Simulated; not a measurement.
# The valence band of Na2MgMnP2O7F3 as photoemission sees it

Wanted: projected DOS of Na2MgMnP2O7F3, weighted into photoemission and X-ray emission spectra, at several levels of theory.

Method: DFT, PBE, plane-wave PAW, default files, scalar-relativistic, in the first sound run; inputs show where later runs differ.

This is a report of a sequence of runs, with most program output left out.

### Step 1. Set-up

The cell holds 16 atoms: 1 Mn, 2 P, 1 Mg, 2 Na, 3 F and 7 O. Cell: a = 4.833 Å, b = 5.614 Å, c = 8.458 Å, α = 105.0°, β = 92.6°, γ = 105.0°.

### Step 2. The base run

First the ground state, then the DOS by atom and shell, which the cross sections turn into spectra. The DOS is taken on a denser mesh than the density.

File input.yaml:

```yaml
crystal:
  lattice:
    - [4.8325424116, 0.0, 0.0]
    - [-1.45406914, 5.4221184018, 0.0]
    - [-0.3802246942, -2.3615061507, 8.1128866003]
  atoms:
    - { symbol: Mn, position: [0.581064, 0.505565, 0.179446], spin: 4.0 }
    - { symbol: P, position: [0.196398, 0.731773, 0.445302] }
    - { symbol: P, position: [0.902796, 0.203283, 0.875002] }
    - { symbol: Mg, position: [0.350682, 0.35207, 0.660676] }
    - { symbol: Na, position: [0.256072, 0.855815, 0.998389] }
    - { symbol: Na, position: [0.86638, 0.111138, 0.317804] }
    - { symbol: F, position: [0.707837, 0.253515, 0.720545] }
    - { symbol: F, position: [0.776575, 0.770346, 0.093781] }
    - { symbol: F, position: [0.315943, 0.218432, 0.213942] }
    - { symbol: O, position: [0.175893, 0.010379, 0.508883] }
    - { symbol: O, position: [0.920132, 0.935273, 0.819196] }
    - { symbol: O, position: [0.898674, 0.543724, 0.366389] }
    - { symbol: O, position: [0.322308, 0.632487, 0.576605] }
    - { symbol: O, position: [0.404031, 0.74876, 0.304241] }
    - { symbol: O, position: [0.720582, 0.254838, 0.016207] }
    - { symbol: O, position: [0.185498, 0.412704, 0.881879] }
magnetization:
  spin_polarized: true
kpoints:
  mp_grid: { grid: [6, 4, 4] }
  band_path:
    path:
      - [[0.0, 0.0, 0.0], [-0.5, 0.0, 0.0]]
      - [[0.0, 0.0, -0.5], [0.0, 0.0, 0.0], [0.0, -0.5, 0.0]]
      - [[0.5, -0.5, 0.5], [0.0, 0.0, 0.0], [0.0, -0.5, 0.5]]
      - [[0.5, -0.5, 0.0], [0.0, 0.0, 0.0], [-0.5, 0.0, 0.5]]
    npoints: 8
scf:
  occupations: { method: fermi_dirac, width: 0.02 }
  n_extra_bands: 36
hamiltonian:
  xc: pbe
  pseudopotentials: { kind: paw }
output:
  forces: true
  stress: true
  dos:
    projected: true
    de: 0.05
    e_range: [-30, 12]
    nscf_kmesh: { grid: [8, 8, 6] }
  fatbands: true
```

Started as:

```sh
dft run input.yaml --threads 4 --pin off --max-ram 8192MiB --backend cpu --events-out ev --progress --plain --runs-dir out
```

Wall time 14 min (4 threads of Arm Neoverse N1, shared host); peak memory 3.4 GiB.

This step gave:

* free energy: -16715.8716 eV
* Fermi energy: 4.674 eV
* magnetization: 4.000 μB
* absolute magnetization: 4.178 μB
* symmetry operations: 1
* pressure: -0.5065 GPa
* gap on the k-mesh: 1.184 eV
* zero of energy: valence-band maximum
* share of occupied states in no projected shell: 0.0096 of the occupied states in the window
* gap on the path: 1.185 eV
* least direct gap on the path: 1.211 eV
* valence top on path: 0 eV

Electronic bands along the path, in eV, zero at the valence-band maximum; # counts the bands kept:

| point | up #32 | up #33 | up #34 | up #35 | down #27 | down #28 | down #29 | down #30 |
| --- | --- | --- | --- | --- | --- | --- | --- | --- |
| Γ | -1.14 | -0.94 | -0.11 | 1.26 | -1.48 | -1.34 | -1.21 | -1.18 |
| halfway | -1.13 | -0.75 | -0.07 | 1.30 | -1.48 | -1.33 | -1.23 | -1.19 |
| X | -1.15 | -0.62 | -0.02 | 1.34 | -1.48 | -1.33 | -1.25 | -1.22 |
| jump to Y | -1.13 | -0.94 | -0.11 | 1.27 | -1.52 | -1.33 | -1.25 | -1.16 |
| halfway | -1.13 | -0.94 | -0.11 | 1.26 | -1.50 | -1.33 | -1.23 | -1.17 |
| Γ | -1.14 | -0.94 | -0.11 | 1.26 | -1.48 | -1.34 | -1.21 | -1.18 |
| halfway | -1.08 | -0.94 | -0.12 | 1.28 | -1.52 | -1.33 | -1.29 | -1.15 |
| Z | -1.04 | -0.93 | -0.13 | 1.30 | -1.52 | -1.44 | -1.33 | -1.12 |
| jump to R2 | -1.14 | -0.62 | 0.00 | 1.23 | -1.48 | -1.44 | -1.32 | -1.22 |
| halfway | -1.11 | -0.75 | -0.08 | 1.25 | -1.51 | -1.32 | -1.27 | -1.20 |
| Γ | -1.14 | -0.94 | -0.11 | 1.26 | -1.48 | -1.34 | -1.21 | -1.18 |
| halfway | -1.10 | -0.94 | -0.11 | 1.26 | -1.56 | -1.35 | -1.22 | -1.17 |
| T2 | -1.07 | -0.95 | -0.11 | 1.26 | -1.64 | -1.36 | -1.25 | -1.13 |
| jump to U2 | -1.12 | -0.61 | -0.03 | 1.18 | -1.65 | -1.37 | -1.21 | -1.17 |
| halfway | -1.11 | -0.75 | -0.07 | 1.25 | -1.47 | -1.37 | -1.30 | -1.19 |
| Γ | -1.14 | -0.94 | -0.11 | 1.26 | -1.48 | -1.34 | -1.21 | -1.18 |
| halfway | -1.11 | -0.77 | -0.06 | 1.30 | -1.48 | -1.34 | -1.25 | -1.19 |
| V2 | -1.16 | -0.62 | -0.01 | 1.33 | -1.54 | -1.29 | -1.27 | -1.18 |

Of the projections kept (Mn s, Mn d, P s, P p, Mg s, Na s, F p, O s, O p, not projected), the largest for each band there; the rest of the weight can lie on other orbitals:

| point | up #32 | up #33 | up #34 | up #35 | down #27 | down #28 | down #29 | down #30 |
| --- | --- | --- | --- | --- | --- | --- | --- | --- |
| Γ | Mn d 0.52 | O p 0.49 | Mn d 0.50 | Mn d 0.57 | O p 0.92 | O p 0.94 | O p 0.97 | O p 0.96 |
| X | Mn d 0.54 | O p 0.62 | Mn d 0.47 | Mn d 0.55 | O p 0.94 | O p 0.92 | O p 0.95 | O p 0.92 |
| Y | O p 0.52 | O p 0.49 | Mn d 0.50 | Mn d 0.56 | O p 0.94 | O p 0.95 | O p 0.94 | O p 0.96 |
| Γ | Mn d 0.52 | O p 0.49 | Mn d 0.50 | Mn d 0.57 | O p 0.92 | O p 0.94 | O p 0.97 | O p 0.96 |
| Z | O p 0.55 | O p 0.49 | Mn d 0.51 | Mn d 0.55 | O p 0.93 | O p 0.94 | O p 0.94 | O p 0.98 |
| R2 | Mn d 0.57 | O p 0.61 | Mn d 0.46 | Mn d 0.55 | O p 0.92 | O p 0.96 | O p 0.94 | O p 0.91 |

The DOS has structure finer than the step of the table below, so its rows give means over 2 eV, whole bins alone (the curve runs from -26.9 to 12.5 eV). Peaks (eV: height): total -25.4: 20, -21.9: 60, -18.5: 20, -1.3: 20.6; O 2p -5.6: 8.80, -2.7: 15.5, -1.6: 9.46, -1.3: 16.0; F 2p -9.7: 7.55, -6.3: 6.95, -4.3: 6.87, -4.0: 8.36; Mn 3d 2.0: 8.84, 2.3: 8.90, 2.8: 7.22, 3.1: 4.87; P 3p -19.2: 3.56, -18.5: 3.87, -18.2: 2.95, 9.1: 2.78.

* holds the states left over by the projection beside any projected weight of its own, shared among the starred shells. Table of DOS by E, zero at the valence-band maximum; means over each step; 7 of 15 lines; values in states/eV/cell:

| E (eV) | total | O 2p | F 2p | Mn 3d | P 3p | O 2s | P 3s |
| --- | --- | --- | --- | --- | --- | --- | --- |
| -24 | 0 | 0 | 0 | 0 | 0 | 0 | 0 |
| -22 | 8.00 | 0.00730 | 0.00837 | 0.0267 | 0.00686 | 0.0302 | 0.00636 |
| -20 | 3.00 | 0.172 | 0.00648 | 0.0123 | 0.209 | 1.99 | 0.449 |
| -18 | 4.00 | 0.0812 | 0.00140 | 0.0161 | 0.684 | 3.11 | 0.00999 |
| -16 | 0 | 0 | 0 | 0 | 0 | 0 | 0 |
| -14 | 0 | 0 | 0 | 0 | 0 | 0 | 0 |
| -12 | 0 | 0 | 0 | 0 | 0 | 0 | 0 |
| -10 | 1.00 | 0.164 | 0.501 | 0.00759 | 0.0579 | 0.116 | 0.0929 |
| -8 | 2.00 | 1.06 | 0.252 | 0.0623 | 0.107 | 0.276 | 0.154 |
| -6 | 7.58 | 3.32 | 2.64 | 0.403 | 0.595 | 0.348 | 0.0209 |
| -4 | 10.3 | 4.83 | 4.20 | 0.578 | 0.230 | 0.130 | 0.00930 |
| -2 | 10.1 | 7.89 | 0.802 | 1.03 | 0.115 | 0.0494 | 0.00374 |
| 0 | 1.03 | 0.510 | 0.0428 | 0.439 | 0.00400 | 0.00992 | 6.0e-4 |
| 2 | 2.50 | 0.230 | 0.164 | 1.99 | 0.0154 | 0.0328 | 0.00631 |
| 4 | 0.956 | 0.0804 | 0.0712 | 0.364 | 0.00954 | 0.0755 | 0.0469 |
| 6 | 2.53 | 0.297 | 0.0686 | 0.0150 | 0.404 | 0.165 | 0.228 |
| 8 | 5.90 | 0.615 | 0.103 | 0.0148 | 1.13 | 0.249 | 0.387 |
| 10 | 7.47 | 0.801 | 0.0462 | 0.0157 | 1.37 | 0.172 | 0.371 |

Simulated valence spectra by photon energy, shown to 13 eV, since a deeper line would dwarf them at some energies; the 100 % can be that line's tail at the edge; this run's widths, added to any smearing of the DOS itself: Gaussian 0.6 eV, Lorentzian 0.1 eV plus 0.03 an eV of depth. Table of intensity by binding energy, zero at the valence-band maximum; values in % of the maximum within 13 eV:

| binding energy (eV) | 21.2 eV | 40.8 eV | 1486.7 eV | 5414.7 eV | 5950 eV |
| --- | --- | --- | --- | --- | --- |
| -1 | 0.974 | 1.06 | 1.60 | 1.31 | 1.27 |
| 0 | 9.04 | 10.9 | 18.2 | 9.31 | 8.86 |
| 1 | 51.9 | 53.6 | 47.5 | 18.0 | 16.6 |
| 2 | 57.5 | 57.1 | 40.8 | 18.0 | 16.8 |
| 3 | 99.1 | 99.7 | 64.0 | 34.2 | 32.4 |
| 4 | 66.7 | 79.6 | 74.6 | 43.0 | 41.0 |
| 5 | 43.3 | 51.6 | 63.9 | 47.2 | 45.6 |
| 6 | 58.7 | 65.4 | 96.4 | 87.4 | 85.4 |
| 7 | 17.3 | 19.4 | 36.4 | 39.5 | 39.0 |
| 8 | 14.7 | 15.9 | 55.3 | 78.5 | 78.3 |
| 9 | 5.35 | 6.35 | 27.0 | 39.1 | 39.1 |
| 10 | 6.50 | 8.83 | 37.7 | 53.5 | 53.4 |
| 11 | 0.838 | 1.11 | 5.93 | 7.89 | 7.83 |
| 12 | - | 0.613 | 4.76 | 6.17 | 6.10 |

Maxima picked by a test of local sharpness, so broad peaks and shoulders can be missing; peaks within 0.45 eV of a curve's cut are left out. Valence peaks, by row, the first 40 of 41 rows:

| photon energy (eV) | binding energy (eV) | height (% of the maximum within 13 eV) | main shell | its share (%) |
| --- | --- | --- | --- | --- |
| 21.2 | 9.699 | 9.33 | F 2p | 55.97 |
| 21.2 | 7.599 | 16.77 | O 2p | 75.59 |
| 21.2 | 5.799 | 61.9 | O 2p | 68.62 |
| 21.2 | 2.899 | 100 | O 2p | 87.34 |
| 21.2 | 1.399 | 83.61 | O 2p | 92.12 |
| 40.8 | 21.85 | 13.06 | Na 2p | 75.28 |
| 40.8 | 20.7 | 9.892 | O 2s | 51.19 |
| 40.8 | 18.25 | 14.29 | O 2s | 85.94 |
| 40.8 | 9.699 | 12.68 | F 2p | 62.91 |
| 40.8 | 7.599 | 18.28 | O 2p | 63.57 |
| 40.8 | 5.799 | 69.01 | O 2p | 56.38 |
| 40.8 | 2.949 | 100 | O 2p | 79.3 |
| 40.8 | 1.399 | 84.05 | O 2p | 83.93 |
| 1487 | 25.4 | 160.2 | F 2s | 92.21 |
| 1487 | 22.5 | 382.5 | F 2s | 72.81 |
| 1487 | 20.7 | 268 | O 2s | 60.59 |
| 1487 | 18.25 | 416.1 | O 2s | 94.67 |
| 1487 | 9.699 | 53.78 | O 2s | 41.54 |
| 1487 | 8.299 | 66.76 | O 2s | 56.82 |
| 1487 | 5.799 | 100 | O 2s | 38.96 |
| 1487 | 4.149 | 75.08 | F 2p | 43.56 |
| 1487 | 1.349 | 66.12 | Mn 3d | 44.71 |
| 1487 | 0.09943 | 19.5 | Mn 3d | 63.16 |
| 5415 | 25.4 | 235.7 | F 2s | 92.72 |
| 5415 | 22.6 | 482 | F 2s | 88.97 |
| 5415 | 20.65 | 377.3 | O 2s | 59.69 |
| 5415 | 18.25 | 559.8 | O 2s | 96.09 |
| 5415 | 9.699 | 76.45 | O 2s | 39.91 |
| 5415 | 8.349 | 100 | O 2s | 51.73 |
| 5415 | 5.849 | 89.15 | O 2s | 60.15 |
| 5415 | 1.399 | 26.65 | O 2s | 27.77 |
| 5415 | 0.09943 | 9.855 | O 2s | 36.55 |
| 5950 | 25.4 | 234.2 | F 2s | 92.68 |
| 5950 | 22.6 | 476.5 | F 2s | 89.37 |
| 5950 | 20.65 | 375.2 | O 2s | 59.33 |
| 5950 | 18.25 | 553 | O 2s | 96.11 |
| 5950 | 9.699 | 76.26 | O 2s | 39.53 |
| 5950 | 8.349 | 100 | O 2s | 51.12 |
| 5950 | 5.849 | 87.04 | O 2s | 60.87 |
| 5950 | 1.399 | 24.72 | O 2s | 29.58 |

The intensity has structure finer than the step of the table below, so its rows give means over 1 eV, whole bins alone (the curve runs from -26.9 to 1.43 eV). Peaks (eV: height): Mn L-alpha -4.4: 40.7, -1.3: 100.0; P K-beta -18.3: 99.9, -6.0: 83.9; P K-beta, E along x -18.3: 82.0, -6.0: 87.6; P K-beta, E along y -18.4: 138, -6.0: 92.3; P K-beta, E along z -18.2: 80.7, -7.6: 58.2, -5.9: 73.6.

Shapes are the site's partial DOS without matrix elements, which overweights lines from ligand s bands. The intensity by emission energy less the core level's binding energy, zero at the valence-band maximum; means over each step; 7 of 15 lines; values in % of the unpolarised maximum:

| emission energy less the core level's binding energy (eV) | Mn L-alpha | P K-beta | P K-beta, E along x | P K-beta, E along y | P K-beta, E along z | P L2,3 | Mg L2,3 |
| --- | --- | --- | --- | --- | --- | --- | --- |
| -26 | 0.102 | 4.92 | 4.70 | 2.95 | 7.10 | 5.07 | 7.99 |
| -25 | 0.163 | 6.05 | 5.78 | 3.68 | 8.68 | 6.83 | 10.7 |
| -24 | 0.395 | 3.11 | 3.01 | 2.56 | 3.75 | 2.37 | 2.20 |
| -23 | 1.40 | 3.31 | 3.18 | 3.32 | 3.43 | 3.22 | 1.78 |
| -22 | 1.11 | 5.20 | 5.05 | 5.22 | 5.32 | 9.98 | 3.45 |
| -21 | 0.783 | 10.3 | 9.94 | 8.64 | 12.3 | 63.2 | 14.7 |
| -20 | 0.675 | 24.0 | 29.6 | 22.8 | 19.6 | 43.2 | 12.1 |
| -19 | 0.970 | 67.8 | 70.5 | 84.4 | 48.6 | 7.40 | 14.9 |
| -18 | 1.17 | 81.8 | 69.9 | 107 | 68.4 | 3.56 | 25.4 |
| -17 | 0.383 | 23.8 | 21.9 | 28.5 | 21.0 | 1.35 | 4.08 |
| -16 | 0.225 | 7.83 | 7.27 | 9.46 | 6.77 | 0.815 | 1.17 |
| -15 | 0.211 | 4.08 | 3.84 | 4.83 | 3.58 | 0.593 | 0.658 |
| -14 | 0.232 | 2.74 | 2.62 | 3.11 | 2.50 | 0.499 | 0.500 |
| -13 | 0.278 | 2.24 | 2.19 | 2.38 | 2.17 | 0.500 | 0.483 |
| -12 | 0.359 | 2.28 | 2.28 | 2.19 | 2.37 | 0.658 | 0.619 |
| -11 | 0.534 | 3.40 | 3.59 | 2.81 | 3.82 | 1.60 | 1.41 |
| -10 | 1.25 | 10.0 | 11.4 | 7.09 | 11.6 | 18.5 | 16.6 |
| -9 | 2.54 | 10.1 | 9.56 | 6.52 | 14.3 | 18.7 | 15.8 |
| -8 | 5.42 | 20.4 | 11.8 | 8.74 | 40.5 | 28.0 | 28.0 |
| -7 | 6.93 | 41.9 | 50.4 | 33.1 | 42.2 | 6.88 | 21.9 |
| -6 | 26.2 | 77.2 | 83.5 | 82.8 | 65.3 | 3.73 | 74.2 |
| -5 | 36.4 | 44.8 | 42.3 | 43.9 | 48.2 | 1.96 | 19.3 |
| -4 | 37.0 | 31.8 | 33.7 | 21.6 | 40.1 | 1.56 | 22.4 |
| -3 | 25.9 | 27.8 | 31.8 | 19.6 | 32.1 | 1.18 | 20.6 |
| -2 | 53.3 | 15.7 | 15.9 | 11.8 | 19.4 | 0.507 | 5.40 |
| -1 | 78.1 | 6.72 | 7.15 | 5.38 | 7.64 | 0.590 | 4.63 |
| 0 | 33.5 | 2.48 | 2.35 | 2.47 | 2.62 | 0.217 | 0.567 |

Sums over each group's atoms; left-over states aren't shared out by site. Site centres, by row:

| group | element | shell | occupied states | centre of occupied part (eV) | centre up to the window's top (eV) |
| --- | --- | --- | --- | --- | --- |
| Mn | Mn | 4s | 0.3796 | -11.89 | 4.332 |
| Mn | Mn | 3d | 5.159 | -3.157 | -0.4487 |
| P | P | 3s | 1.589 | -16.52 | -2.049 |
| P | P | 3p | 4.124 | -11.72 | 0.7593 |
| Mg | Mg | 3s | 0.3449 | -10.62 | 3.931 |
| Na | Na | 3s | 0.4643 | -10.64 | 5.379 |
| Na | Na | 2p | 11.95 | -21.88 | -21.88 |
| F | F | 2s | 5.719 | -22.94 | -21.7 |
| F | F | 2p | 16.93 | -4.931 | -4.401 |
| O | O | 2s | 12.14 | -17.08 | -14.45 |
| O | O | 2p | 36.08 | -3.842 | -2.554 |

Window up to 12.5 eV. Shell moments, by row:

| element | shell | occupied states an atom | centre of occupied part (eV) | rms width of occupied part (eV) | centre up to the window's top (eV) | rms width up to the window's top (eV) |
| --- | --- | --- | --- | --- | --- | --- |
| Mn | 4s | 0.3796 | -11.89 | 7.907 | 4.332 | 9.54 |
| Mn | 4p* | 0.2691 | -4.668 | 3.961 | 9.412 | 3.678 |
| Mn | 3d | 5.159 | -3.157 | 3.329 | -0.4487 | 3.763 |
| P | 3s | 0.7946 | -16.52 | 6.262 | -2.049 | 12.99 |
| P | 3p | 2.062 | -11.72 | 6.905 | 0.7593 | 11.02 |
| Mg | 3s | 0.3449 | -10.62 | 7.117 | 3.931 | 7.724 |
| Mg | 3p* | 0.233 | -3.913 | 2.272 | 9.536 | 3.304 |
| Na | 3s | 0.2322 | -10.64 | 8.293 | 5.379 | 6.851 |
| Na | 2p | 5.975 | -21.88 | 0.2025 | -21.88 | 0.2025 |
| Na | 3p* | 0.2544 | -4.621 | 3.799 | 9.452 | 3.589 |
| F | 2s | 1.906 | -22.94 | 3.045 | -21.7 | 6.622 |
| F | 2p | 5.642 | -4.931 | 2.028 | -4.401 | 3.084 |
| O | 2s | 1.734 | -17.08 | 4.658 | -14.45 | 8.818 |
| O | 2p | 5.154 | -3.842 | 2.84 | -2.554 | 4.647 |

Shapes are the site's partial DOS without matrix elements, which overweights lines from ligand s bands. Emission peaks, by row, the first 40 of 71 rows:

| line | energy (eV) | height (%) |
| --- | --- | --- |
| Mn L-alpha | -7.599 | 5.901 |
| Mn L-alpha | -5.549 | 35.27 |
| Mn L-alpha | -4.449 | 40.81 |
| Mn L-alpha | -1.299 | 100 |
| Mn L-alpha | -0.1494 | 43.79 |
| P K-beta | -25.4 | 7.495 |
| P K-beta | -18.3 | 100 |
| P K-beta | -9.649 | 13.31 |
| P K-beta | -5.949 | 84.13 |
| P K-beta | -3.549 | 31.74 |
| P K-beta, E along x | -25.4 | 7.148 |
| P K-beta, E along x | -18.25 | 82.09 |
| P K-beta, E along x | -9.699 | 15.19 |
| P K-beta, E along x | -5.949 | 87.7 |
| P K-beta, E along x | -3.499 | 38.11 |
| P K-beta, E along y | -18.35 | 138.7 |
| P K-beta, E along y | -9.649 | 9.198 |
| P K-beta, E along y | -5.999 | 92.41 |
| P K-beta, E along y | -2.899 | 21.08 |
| P K-beta, E along z | -25.4 | 11.04 |
| P K-beta, E along z | -18.2 | 80.9 |
| P K-beta, E along z | -9.649 | 15.56 |
| P K-beta, E along z | -7.599 | 58.32 |
| P K-beta, E along z | -5.849 | 73.83 |
| P L2,3 | -25.4 | 10.06 |
| P L2,3 | -20.6 | 100 |
| P L2,3 | -9.699 | 32.1 |
| P L2,3 | -8.349 | 43.55 |
| P L2,3 | -6.649 | 5.295 |
| Mg L2,3 | -25.4 | 16.72 |
| Mg L2,3 | -20.65 | 22.78 |
| Mg L2,3 | -18.15 | 34.26 |
| Mg L2,3 | -9.699 | 28.93 |
| Mg L2,3 | -8.349 | 36.3 |
| Mg L2,3 | -7.699 | 25.19 |
| Mg L2,3 | -5.999 | 100 |
| Mg L2,3 | -3.599 | 28.38 |
| F K | -9.699 | 19.31 |
| F K | -5.699 | 62.14 |
| F K | -4.099 | 100 |

Recipe: projected DOS times atomic cross section and asymmetry factor (linear light, 0° from the polarisation), occupied states only, Fermi edge at 20 K, a Lorentzian width of 0.1 eV growing by 0.03 eV per eV of binding energy, and a resolution of 0.6 eV. Curves are cut 10 eV under the photon energy, above any shell that the free atom's threshold puts out of reach, or at the lower edge of the window: 11.2 eV at 21.2 eV, 26.9 eV at 40.8 eV, 26.9 eV at 1486.7 eV, 26.9 eV at 5414.7 eV and 26.9 eV at 5950 eV. A star in tables and legends marks shells that hold the states left over by the projection (1.0 % of the filled ones), a stand-in for orbitals that the files don't project on. Matrix elements of the solid and inelastic losses aren't modelled, nor non-dipole terms, which matter above 3 keV.

Share of each shell in the spectrum's area (%), by photon energy:

| shell | 21.2 eV | 40.8 eV | 1486.7 eV | 5414.7 eV | 5950 eV |
| --- | --- | --- | --- | --- | --- |
| Mn 3d | 2.2 | 4.7 | 3.3 | 0.6 | 0.6 |
| P 3s | 0.1 | 0.4 | 4.3 | 7.9 | 8.2 |
| P 3p | 1.0 | 0.4 | 1.6 | 0.7 | 0.6 |
| Na 2p | 0.0 | 2.9 | 11.3 | 3.4 | 3.1 |
| F 2s | 0.0 | 1.8 | 28.9 | 36.0 | 36.2 |
| F 2p | 20.6 | 25.8 | 4.2 | 1.1 | 1.0 |
| O 2s | 0.0 | 6.3 | 41.4 | 47.5 | 47.6 |
| O 2p | 76.0 | 57.6 | 4.2 | 1.0 | 0.9 |

At this level the gap is 1.18 eV on the path.

(Continued in part 2 of 3.)

[Logs are printed without paths, hosts, clocks, repeated set-up lines and the standing remarks that a program may print on its own settings, such as how far it seeks lower states.]

[Hosts, paths, dates, database ids (printed as entryN), source tags and the programs' standing remarks are cut or masked in the printed files.]

[Maps of the electrostatic potential energy from the program leave out the sawtooth potential of an applied field or a dipole correction, so their vacuum need not be flat; work functions include it.]

[Peak lists hold at most the 14 tallest peaks of each spectrum; further lines can be left out.]
